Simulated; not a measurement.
# Ge3H2 (hydrogen-terminated (001) film, symmetric dihydride, 6 layers): band gap by G0W0 on PBEsol

How far does one-shot GW move the PBEsol gap of Ge3H2 (hydrogen-terminated (001) film, symmetric dihydride, 6 layers)?

Method: PBEsol, then G0W0 on it, plane waves, PAW.

**1. Set-up**

The cell holds 10 atoms: 6 Ge and 4 H. Its edges and angles: a = 4.001 Å, b = 4.001 Å, c = 40.900 Å, α = 90.0°, β = 90.0°, γ = 90.0°. It derives from Ge. Vacuum lies along c.

Coordinates:

```cif
data_structure
_symmetry_space_group_name_H-M 'P 1'
_symmetry_Int_Tables_number 1
_cell_length_a 4.0008
_cell_length_b 4.0008
_cell_length_c 40.9000
_cell_angle_alpha 90.000
_cell_angle_beta 90.000
_cell_angle_gamma 90.000
_cell_volume 654.67
loop_
_atom_site_label
_atom_site_type_symbol
_atom_site_fract_x
_atom_site_fract_y
_atom_site_fract_z
_atom_site_occupancy
Ge1 Ge 0.00000 0.00000 0.41450 1
Ge2 Ge 0.50000 0.00000 0.44830 1
Ge3 Ge 0.50000 0.50000 0.48278 1
Ge4 Ge 0.00000 0.50000 0.51722 1
Ge5 Ge 0.00000 0.00000 0.55170 1
Ge6 Ge 0.50000 0.00000 0.58550 1
H7 H 0.00000 0.69534 0.39163 1
H8 H 0.00000 0.30466 0.39163 1
H9 H 0.50000 0.69534 0.60837 1
H10 H 0.50000 0.30466 0.60837 1
```

The structure was relaxed with PBEsol (ions only). The runs that relaxed it are not among those shown. The Coulomb interaction is cut off across the vacuum.

**2. The PBEsol band structure**

The cheap functional maps the bands first; the places of the edges decide which points the dearer methods must see.

This step: DFT, PBEsol, plane waves, PAW; PAW set soft_1.

Contents of input.yaml:

```yaml
crystal:
  lattice:
    - [4.000810168, 0.0, 0.0]
    - [0.0, 4.000810168, 0.0]
    - [0.0, 0.0, 40.9]
  atoms:
    - { symbol: Ge, position: [0.0, 0.0, 0.4145041063] }
    - { symbol: Ge, position: [0.5, 0.0, 0.4482977143] }
    - { symbol: Ge, position: [0.5, 0.5, 0.4827847424] }
    - { symbol: Ge, position: [0.0, 0.5, 0.5172152576] }
    - { symbol: Ge, position: [0.0, 0.0, 0.5517022857] }
    - { symbol: Ge, position: [0.5, 0.0, 0.5854958937] }
    - { symbol: H, position: [0.0, 0.6953362577, 0.3916264296] }
    - { symbol: H, position: [1.0, 0.3046637423, 0.3916264296] }
    - { symbol: H, position: [0.5, 0.6953362577, 0.6083735704] }
    - { symbol: H, position: [0.5, 0.3046637423, 0.6083735704] }
  periodic: [true, true, false]
kpoints:
  mp_grid: { grid: [6, 6, 1] }
  band_path:
    path: [[0, 0, 0], [0.5, 0, 0], [0.5, 0.5, 0], [0, 0.5, 0], [0, 0, 0]]
    npoints: 10
hamiltonian:
  xc: pbesol
  pseudopotentials: { kind: paw, paw: { folder: soft_1 }, xc_functional: pbe }
scf:
  occupations: { method: fermi_dirac, width: 0.02 }
  n_extra_bands: 7
output:
  eigenvalues: true
  write_density: true
  write_potential: true
  elf: true
  volumetric_format: npy
```

Started as:

```sh
dft run input.yaml --threads 3 --pin off --max-ram 92160MiB --backend cuda --events-out ev --progress --plain --runs-dir out --devices 1 --max-vram 13GiB
```

Numbers of over 12 decimals in the logs are rounded to 6 here.

The log of the run:

```text
scf.n_extra_bands = 7 over 44 filled bands (N_el = 88.0): the run solves 51 bands
GPUs: using 1 of 1 available (devices: 1).
Engine: dft, x86_64-unknown-linux-gnu
Pseudopotentials: kind: paw
Pseudopotential: Ge, paw, valence charge 14, recommended cutoff 420 eV (normal), soft_1/Ge.paw
Pseudopotential: H, paw, valence charge 1, recommended cutoff 420 eV (normal), soft_1/H.paw
Functional definition: PBEsol
  exchange = pbesol_x
  correlation = pbesol_c
device memory: the entry about to start is reckoned to put 6.3 GiB on a device that reports 55.8 GiB free (of which the cap on the GPU budget leaves the run 13.0 GiB)
GPU FFT provider: cuFFT
GPU libraries: cuBLAS 13.8.2, cuFFT 12.4.0, cuSOLVER 12.3.4
Crystal: 10 atoms, lattice volume = 654.665 Å³
Basis set: ecut = 420 eV, 12809 PW (Γ)
Bands: 51, of which v1, the nominal top of the filled ones, is band 44 counted from 1 (43 counted from 0)
Symmetry: 8 space group operations
Space group: Pmma (ITA 51), of the structure as read, at distance tolerance 8.7e-5 Å
k-points: 16 of 36
Non-local potential: Ge, projectors of the file, l = 0: 2, l = 1: 2, l = 2: 3, l = 3: 1
Non-local potential: H, projectors of the file, l = 0: 2, l = 1: 1
PAW form: soft (Blöchl's): semilocal exchange-correlation on the pseudo side does not see the compensation charge
PAW frozen core: Ge, regenerated for the run's functional, and the local potential with it (the file was generated under x = pbe(κ = 0.804, μ = 0.219515), c = pbe(β = 0.066725))
PAW one-centre angular grid: Ge, 590 points (default); XC on 64 Gauss nodes
PAW one-centre angular grid: H, 110 points (default); XC on 64 Gauss nodes
Initial density: superposition of atomic densities (neutral atoms: chi_scale 0, normalization atom)
Initial wavefunctions: pseudopotential atomic-orbital guess
GPU buffer pool allocated for 209952 grid points (all kernels)
GPU transforms: local potential and band sums: pruned to the plane-wave sphere, on 27×27×288
Functional: x = pbesol(κ = 0.804, μ = 0.123457), c = pbesol(β = 0.046)
SCF iter   1: F=—  HF=-25583.366107 eV  |F-HF|=—  |Δ(HF+E_count)|=         —  Δρ=2.63e-2  dr2=3.84e0  ethr=3.10e-3  ⟨swp⟩=12.6  Hψ=3793  notcnv=0
preconditioner: auto → Resta (q_TF=auto, 1.953 Å⁻¹)  ε∞=1.4  [insulator: Δε(μ)=1.288 eV  Ē_g=21.342 eV  σ=0.020 eV  W_gap=1.00  n_scr=84 (ndim 8)  ℏωp=13.6 eV  f_vac=0.717  D(μ)=0.00/eV (n_scr^D=0)  ε∞_Penn≈1.4  vacuum switching on, ρ_ref=3.3e-2 e/Å³]
SCF iter   2: F=—  HF=-25582.485669 eV  |F-HF|=—  |Δ(HF+E_count)|=   8.80e-1  Δρ=1.11e-2  dr2=8.56e-1  ethr=3.10e-3  ⟨swp⟩=3.2  Hψ=1232  notcnv=0  defer=39
SCF iter   3: F=—  HF=-25582.605019 eV  |F-HF|=—  |Δ(HF+E_count)|=   1.19e-1  Δρ=5.30e-3  dr2=1.88e0  ethr=9.73e-4  ⟨swp⟩=5.2  Hψ=1546  notcnv=0  defer=38
SCF iter   4: F=—  HF=-25582.291181 eV  |F-HF|=—  |Δ(HF+E_count)|=   3.14e-1  Δρ=1.31e-3  dr2=8.90e-3  ethr=9.73e-4  ⟨swp⟩=3.9  Hψ=1253  notcnv=0  defer=40
SCF iter   5: F=—  HF=-25582.290252 eV  |F-HF|=—  |Δ(HF+E_count)|=   9.29e-4  Δρ=4.60e-4  dr2=6.24e-4  ethr=1.01e-5  ⟨swp⟩=3.4  Hψ=1316  notcnv=0  defer=40
SCF iter   6: F=—  HF=-25582.290570 eV  |F-HF|=—  |Δ(HF+E_count)|=   3.18e-4  Δρ=8.53e-5  dr2=3.23e-5  ethr=7.09e-7  ⟨swp⟩=3.6  Hψ=1696  notcnv=0  defer=40
SCF iter   7: F=—  HF=-25582.290814 eV  |F-HF|=—  |Δ(HF+E_count)|=   2.44e-4  Δρ=2.15e-5  dr2=2.49e-6  ethr=3.67e-8  ⟨swp⟩=2.6  Hψ=1518  notcnv=0  defer=40
SCF iter   8: F=—  HF=-25582.290815 eV  |F-HF|=—  |Δ(HF+E_count)|=   7.16e-7  Δρ=7.28e-6  dr2=2.69e-7  ethr=2.83e-9  ⟨swp⟩=3.0  Hψ=1649  notcnv=0  defer=40
SCF iter   9: F=-25582.290815 eV  HF=-25582.290815 eV  |F-HF|=3.79e-9  |Δ(HF+E_count)|=   3.15e-7  Δρ=1.43e-6  dr2=9.51e-9  ethr=1.14e-10  ⟨swp⟩=14.9  Hψ=3522  notcnv=0
SCF 1 converged in 9 iterations: F = -25582.290815 eV  dr2 = 9.51e-9
  greatest PAW one-centre occupation: 0.998 electrons in one spin orbital (limit 2), on the Ge atom at site 5 (counted from 0), in its partial waves of l = 2
device memory: the entry about to start is reckoned to put 4.7 GiB on a device that reports 48.1 GiB free (of which the cap on the GPU budget leaves the run 13.0 GiB)
NSCF: frozen V_eff on 41 k-points
WARN: The output density's exchange-correlation potential varies sharply where the density is thin. Do not read a vacuum level from v_tot or v_xc, or from such a field of the output density. On a cell that repeats whose density bears no net charge and no dipole along the vacuum's axis use v_es (v_loc + v_h of the components); under efield.dipole_correction with no amplitude use v_es + v_field, which holds any externa [...]
SCF converged after 9 iterations
Free energy (F): -25582.290815 eV
Harris-Foulkes:  -25582.290815 eV  (|F-HF|=3.79e-9)
Internal energy: -25582.290815 eV  (E = F + TS)
E sigma→0 (E₀):  -25582.290815 eV
Fermi energy:    -4.128438 eV
--- Per-component energies (eV) ---
  E_band       = -1997.967774
  E_kinetic    = 610.480078
  E_local      = -332816.289123  (includes V_loc(G=0)·N_el)
  E_nonlocal   = 1322.497990
  E_hartree    = 165540.100432
  E_xc         = -460.351987
  E_vxc        = -434.991181  (∫ρ·V_xc dr)
  E_paw        = -11840.467770  (= ΣΔE_a)
  E_vpaw       = -1759.868470  (= ΣTr[D̂ρ^β])
  E_aug_tail   = -0.003594  (compensation charges beyond the density's cutoff)
  E_ewald      = 152056.235533
  E_core_change = 5.507627  (= ΣΔE_core)
  E_smearing   = -0.000000  (= −TS)
  E_closure    = 0.000000  (closes the sum)
  Σ components = -25582.290815   (vs F -25582.290815, Δ=0.00e0)
--- Band table (eV; the first three rows and the last of 16) ---
  k-point 0: bands = [... 40 lower, -5.9854, -5.8774, -4.7613, -4.7482, -3.5188, -3.2591, -3.0565, -2.3413, ... 3 higher]
  k-point 1: bands = [... 40 lower, -6.1971, -5.8714, -5.2655, -4.8010, -3.0322, -2.8165, -2.6678, -1.6471 (-1.6471°), ... 3 higher]
  k-point 2: bands = [... 40 lower, -6.2202, -5.8187, -5.6178, -5.0284, -3.0921, -2.9290, -2.4593, -1.0166, ... 3 higher]
  k-point 15: bands = [... 40 lower, -7.6320, -7.6320, -7.2651, -7.2651, -2.8043, -2.8043, -2.1822, -2.1822, ... 3 higher]
  ° read free of the cell's end (the report's vacuum.weakly_bound_levels)
```

It took 17 s on 1 × NVIDIA H100 80GB HBM3 (shared by 6 runs) with 3 threads of AMD EPYC 7R13 (Zen 3), shared host; peak memory 1.2 GiB.

Numbers from this step:

| Property | Result |
| --- | --- |
| filled bands | 44 |
| gap | 1.229 eV |
| valence top at | Γ |
| conduction bottom at | Γ |
| least direct gap | 1.229 eV |
| cell height | 40.9 Å |
| thickness between outer atoms | 8.865 Å |
| ionisation potential (top face) | 4.748 eV |
| electron affinity (top face) | 3.519 eV |

The gap is direct, at Γ.

Electronic bands along the path, in eV, zero at the top of the highest nominally filled band:

| point | band 41 | band 42 | band 43 | band 44 | band 45 | band 46 | band 47 | band 48 |
| --- | --- | --- | --- | --- | --- | --- | --- | --- |
| Γ | -1.24 | -1.13 | -0.01 | 0.00 | 1.23 | 1.49 | 1.69 | 2.41 |
| halfway | -1.84 | -1.14 | -0.99 | -0.19 | 1.78 | 1.79 | 2.68 | 3.76 |
| X | -1.63 | -1.63 | -0.82 | -0.82 | 1.50 | 1.50 | 3.48 | 3.48 |
| halfway | -2.48 | -2.48 | -1.85 | -1.85 | 2.62 | 2.62 | 2.95 | 2.95 |
| S | -2.88 | -2.88 | -2.52 | -2.52 | 1.94 | 1.94 | 2.57 | 2.57 |
| halfway | -2.42 | -2.19 | -2.12 | -1.65 | 2.18 | 2.66 | 2.81 | 3.57 |
| Y | -1.14 | -0.84 | -0.78 | -0.73 | 1.30 | 1.94 | 2.57 | 3.75 |
| halfway | -1.67 | -1.00 | -0.63 | -0.13 | 1.66 | 1.90 | 2.18 | 3.56 |
| Γ | -1.24 | -1.13 | -0.01 | 0.00 | 1.23 | 1.49 | 1.69 | 2.41 |

Valence density in the cb plane at fractional x = 0.000, with atoms of Ge and H within 0.2 Å of it. It is the smooth field of the valence electrons, not physical close to the nuclei.

Ten steps, logarithmic in the rise over the least value, from '0' (0 e/Å³) to '9' (37 e/Å³), each cell a mean:
```
58841000000000137862100000000000000000000000
24321000000001123421000000000000000000000000
21100000000011111110000000000000000000000000
21000000000134321000000000000000000000000000
10000000001278721000000000000000000000000000
00000000001379731000000000000000000000000000
10000000001256521000000000000000000000000000
21100000000112211100000000000000000000000000
22210000000001112211000000000000000000000000
36631000000000125641100000000000000000000000
59951000000000138972100000000000000000000000
```
Columns run along c (16.0 Å, from fractional 0.40 to 0.79 of the cell), rows up along b (4.0 Å). Atoms in or near the plane, at fractional coordinates: Ge at (0.41, 0.00), Ge at (0.52, 0.50), Ge at (0.55, 0.00).

Electrostatic potential energy in the cb plane at fractional x = 0.000, with atoms of Ge and H within 0.2 Å of it. With pseudopotentials it is smooth inside the atoms' cores, unlike the true potential.

Values in eV, 6 rows by 16 columns, each cell a mean:
```
-25 -16  -2  -1  -3 -16 -25  -8  -1   0   0   0   0   0   0   0
-13  -5  -1  -2 -14 -13 -10  -2   0   0   0   0   0   0   0   0
 -3  -1  -1  -5 -24 -22  -3  -1   0   0   0   0   0   0   0   0
 -5  -2  -1  -4 -24 -21  -3  -1   0   0   0   0   0   0   0   0
-18  -8  -1  -2  -8 -12 -16  -4  -1   0   0   0   0   0   0   0
-24 -18  -2  -1  -2 -18 -24  -9  -1   0   0   0   0   0   0   0
```
Columns run along c (16.0 Å, from fractional 0.40 to 0.79 of the cell; values clipped at the 3rd and 97th percentile), rows up along b (4.0 Å). Atoms in or near the plane, at fractional coordinates: Ge at (0.41, 0.00), Ge at (0.52, 0.50), Ge at (0.55, 0.00).

**3. G0W0 on the 4×4×1 mesh**

G0W0 replaces the xc potential by the self-energy, built once from these orbitals. Only a window of levels is corrected, while the sums run over the empty bands that the input names. This step takes PAW set soft_1 files.

This step: G0W0 on PBEsol, plane waves, PAW; PAW set soft_1.

input.yaml, the sections that differ from step 2:

```yaml
kpoints:
  mp_grid: { grid: [4, 4, 1] }
scf:
  occupations: { method: fixed }
  convergence: { dr2_threshold: 1.0e-10 }
gw:
  n_empty_bands: 965
  ecut_chi: 75.0
  qp_bands: [v3, c3]
  qp_kpoints: band_edges
  screening: { model: contour_deformation }
# crystal, hamiltonian: as in step 2
# output: removed
```

The log of the run:

```text
GPUs: using 1 of 1 available (devices: 1).
[...]
GPU FFT provider: cuFFT
GPU libraries: cuBLAS 13.8.2, cuFFT 12.4.0, cuSOLVER 12.3.4
Crystal: 10 atoms, lattice volume = 654.665 Å³
Basis set: ecut = 420 eV, 12809 PW (Γ)
Bands: 54, of which v1, the nominal top of the filled ones, is band 44 counted from 1 (43 counted from 0)
Symmetry: 8 space group operations
[...]
k-points: 9 of 16
[...]
GPU buffer pool allocated for 209952 grid points (all kernels)
[...]
SCF iter   1: F=—  HF=-25583.161199 eV  |F-HF|=—  |Δ(HF+E_count)|=         —  Δρ=2.65e-2  dr2=3.91e0  ethr=3.10e-3  ⟨swp⟩=5.8  Hψ=1727  notcnv=0  defer=68
[...]
SCF iter  11: F=-25582.070505 eV  HF=-25582.070505 eV  |F-HF|=5.82e-11  |Δ(HF+E_count)|=  2.26e-10  Δρ=1.06e-7  dr2=5.57e-11  ethr=1.00e-12  ⟨swp⟩=18.1  Hψ=2627  notcnv=0
SCF 1 converged in 11 iterations: F = -25582.070505 eV  dr2 = 5.57e-11
[...]
NSCF: frozen V_eff on 9 k-points
the band table was solved once the SCF had ended and its energy, with any forces and stress, was formed, with the checks that follow a solve (2333 applications of the Hamiltonian). They found nothing against the state; the energy, forces and stress were not computed again (output.eigenvalues in the input reference)
[...]
G₀W₀ screening: q 1/9
[... further progress lines ...]
SCF converged after 11 iterations
Free energy (F): -25582.070505 eV
[...]
Internal energy: -25582.070505 eV  (E = F + TS)
E sigma→0 (E₀):  -25582.070505 eV
Fermi energy:    -4.710460 eV
[...]
--- Band table (eV; the first three rows and the last of 9) ---
  k-point 0: bands = [... 40 lower, -5.9518, -5.8471, -4.7241, -4.7105, -3.4887, -3.2261, -3.0224, -2.3123, ... 6 higher]
  k-point 1: bands = [... 40 lower, -6.3820, -5.7158, -5.3483, -4.8411, -3.0594, -2.8189, -2.5339, -1.1591 (-1.1591°), ... 6 higher]
  k-point 2: bands = [... 40 lower, -5.8526, -5.5501, -5.4976, -5.4405, -3.4109, -2.7758, -2.1511, -0.9707, ... 6 higher]
  k-point 8: bands = [... 40 lower, -7.5942, -7.5942, -7.2345, -7.2345, -2.7729, -2.7729, -2.1497, -2.1497, ... 6 higher]
  ° read free of the cell's end (the report's vacuum.weakly_bound_levels)
--- G₀W₀: contour deformation, 7 samples at zero and on the imaginary axis and 2 off it, 16 q-points, 965 empty bands' worth ---
  eigenvalues of the whole cell's RPA ε∞ on this k-mesh (on a slab, of 1 + 4πα/V) = 1.2154, 6.5220, 6.5982; static W/v taken at q = 0 is 0.340702
  bands read: the sum over 1009 bands ends inside a degenerate multiplet in 3 slots, whose members it reads at an even weight; the widest, k=6: bands 1009 to 1010 (counted from 1) at 1/2 each
  gw.qp_kpoints: band_edges: 6 of 9 stored k-points solved, in 1 pass; an edge of the gap read off the rows below is read off those points alone
    valence top: of the k-points left out ik 4 came nearest to being solved in a further pass, in band 44 (counted from 1, as in the quasiparticle table): it holds the edge there only if its correction is more favourable than any solved in that band by at least 1.081 eV; those differ by 0.163 eV
    conduction bottom: of the k-points left out ik 5 came nearest to being solved in a further pass, in band 45 (counted from 1, as in the quasiparticle table): it holds the edge there only if its correction is more favourable than any solved in that band by at least 0.702 eV; those differ by 0.246 eV
    ik  band        ε_KS         Σx   Σc(E_QP)       V_xc       Z   E_QP_lin       E_QP  E_QP is
     0    42     -5.8471   -15.2115     1.1107   -13.8472  0.7285    -6.1030    -6.1006  root
     0    43     -4.7241   -15.2354     0.9895   -13.9191  0.7354    -5.0546    -5.0509  root
     0    44     -4.7105   -15.7444     1.2349   -14.0990  0.7340    -5.1271    -5.1209  root
     0    45     -3.4887    -9.3489    -3.5086   -13.3142  0.7451    -3.0241    -3.0321  root
     0    46     -3.2261    -7.4594    -3.6283   -11.3398  0.7445    -2.9717    -2.9740  root
     0    47     -3.0224    -8.8257    -3.6552   -12.8886  0.7431    -2.6085    -2.6148  root
     1    42     -5.7158   -15.3012     1.4238   -13.4497  0.7205    -6.1475    -6.1434  root
     1    43     -5.3483   -15.2930     1.2512   -13.6419  0.7313    -5.7542    -5.7482  root
     1    44     -4.8411   -15.4251     1.0766   -14.0071  0.7340    -5.1867    -5.1825  root
     1    45     -3.0594    -8.5791    -3.5474   -12.5324  0.7431    -2.6471    -2.6535  root
     1    46     -2.8189    -7.9125    -3.6997   -11.9145  0.7412    -2.5133    -2.5167  root
     1    47     -2.5339    -9.7150    -3.6661   -13.8539  0.7369    -2.0510    -2.0611  root
     2    42     -5.5501   -15.3767     1.3538   -13.6564  0.7293    -5.9215    -5.9165  root
     2    43     -5.4976   -15.4625     1.3674   -13.6800  0.7250    -5.9203    -5.9127  root
     2    44     -5.4405   -15.5168     1.3549   -13.7529  0.7263    -5.8564    -5.8495  root
     2    45     -3.4109    -9.1288    -3.4731   -12.9958  0.7431    -3.0114    -3.0171  root
     2    46     -2.7758    -9.5338    -3.5736   -13.5523  0.7393    -2.3231    -2.3310  root
     2    47     -2.1511    -8.5325    -3.9223   -12.9100  0.7312    -1.6841    -1.6958  root
     3    42     -5.8583   -15.9626     1.8395   -13.5621  0.7165    -6.4276    -6.4192  root
     3    43     -5.7069   -14.5545     1.0889   -13.1439  0.7297    -6.0326    -6.0287  root
     3    44     -4.9008   -15.7021     1.2506   -14.0547  0.7328    -5.3035    -5.2977  root
     3    45     -2.9323    -8.3137    -3.6897   -12.3620  0.7427    -2.5688    -2.5736  root
     3    46     -2.9216    -9.4304    -3.6798   -13.5711  0.7401    -2.4525    -2.4608  root
     3    47     -2.0432    -7.3612    -3.7271   -11.4360  0.7420    -1.6905    -1.6955  root
     6    42     -6.3594   -16.9153     2.5361   -13.5917  0.7084    -7.1838    -7.1469  root
     6    43     -5.5274   -15.3873     1.3479   -13.6638  0.7286    -5.9084    -5.9030  root
     6    44     -5.5274   -15.3873     1.3479   -13.6638  0.7286    -5.9084    -5.9030  root
     6    45     -3.2132    -9.0824    -3.5773   -13.0866  0.7439    -2.7794    -2.7863  root
     6    46     -3.2132    -9.0824    -3.5773   -13.0866  0.7439    -2.7794    -2.7863  root
     6    47     -1.2384    -7.7364    -4.0400   -12.2278  0.7307    -0.7784    -0.7871  root
     8    42     -7.5942   -14.6153     1.9790   -12.2267  0.7044    -8.0121    -8.0038  root
     8    43     -7.2345   -15.1816     2.0437   -12.6339  0.7052    -7.7510    -7.7385  root
     8    44     -7.2345   -15.1816     2.0437   -12.6339  0.7052    -7.7510    -7.7385  root
     8    45     -2.7729    -6.8273    -3.6023   -10.6402  0.7464    -2.5608    -2.5623  root
     8    46     -2.7729    -6.8273    -3.6023   -10.6402  0.7464    -2.5608    -2.5623  root
     8    47     -2.1497    -7.3705    -3.7174   -11.3417  0.7434    -1.8936    -1.8959  root
```

It took 55 s on 1 × NVIDIA H100 80GB HBM3 (shared by 6 runs) with 3 threads; peak memory 4.9 GiB.

This step gave:

```yaml
bands_summed: 1009
plane_waves_in_the_screening_matrix: 925
q_points_in_the_mesh: 16
g0w0_gap_on_the_mesh: 2.019 eV
k_of_the_valence_top: 0, 0, 0
k_of_the_conduction_bottom: 0, 0, 0
starting_gap_on_the_mesh: 1.222 eV
z_at_the_valence_top: 0.7354
z_at_the_conduction_bottom: 0.7451
least_direct_g0w0_gap_on_the_computed_points: 2.019 eV
```

The gap on the mesh goes from 1.22 eV to 2.02 eV, a correction of +0.80 eV. Between the two edge states, bare exchange in place of the xc potential would open the gap by 5.28 eV, and correlation takes back 4.50 eV.

Limits: finite bands, cutoff and mesh; coarse mesh for a sheet; no spin-orbit coupling. v1 is the top filled band, c1 the lowest empty one. The levels before and after the correction (eV, zero at the valence-band top of each column):

|  | conduction bottom | valence top |
| --- | --- | --- |
| Kohn-Sham | 1.22 | 0.00 |
| G0W0 | 2.02 | 0.00 |

|  | level | occupation | energy (eV) |
| --- | --- | --- | --- |
| Kohn-Sham | Γ v3 | 2 | -1.137 |
| Kohn-Sham | Γ v2 | 2 | -0.014 |
| Kohn-Sham | Γ v1 | 2 | 0.000 |
| Kohn-Sham | Γ c1 | 0 | 1.222 |
| Kohn-Sham | Γ c2 | 0 | 1.484 |
| Kohn-Sham | Γ c3 | 0 | 1.688 |
| G0W0 | Γ v3 | 2 | -1.050 |
| G0W0 | Γ v2 | 2 | 0.000 |
| G0W0 | Γ v1 | 2 | -0.070 |
| G0W0 | Γ c1 | 0 | 2.019 |
| G0W0 | Γ c2 | 0 | 2.077 |
| G0W0 | Γ c3 | 0 | 2.436 |

How the two edges are built up, in eV (the quasiparticle level is the starting level plus Σx plus Σc less Vxc):

| run | edge | start | Σx | Σc | Vxc | Z | QP |
| --- | --- | --- | --- | --- | --- | --- | --- |
| G0W0 | valence top | -4.72 | -15.24 | 0.99 | -13.92 | 0.74 | -5.05 |
| G0W0 | conduction bottom | -3.49 | -9.35 | -3.51 | -13.31 | 0.75 | -3.03 |

(Part 1 of 2 ends here.)

[Paths, hosts, dates, memory and timing lines, banners, echoed tables and standing remarks are left out of the program output.]

[Logs are printed without paths, hosts, clocks, repeated set-up lines and the standing remarks that a program may print on its own settings, such as how far it seeks lower states.]

[Runs of the session that timed out or met a known fault of the program may be left out.]

[Cells called generated may have been cut or substituted from an entry of the Crystallography Open Database or the Materials Project.]

[Hosts, paths, dates, database ids (printed as entryN), source tags and the programs' standing remarks are cut or masked in the printed files.]
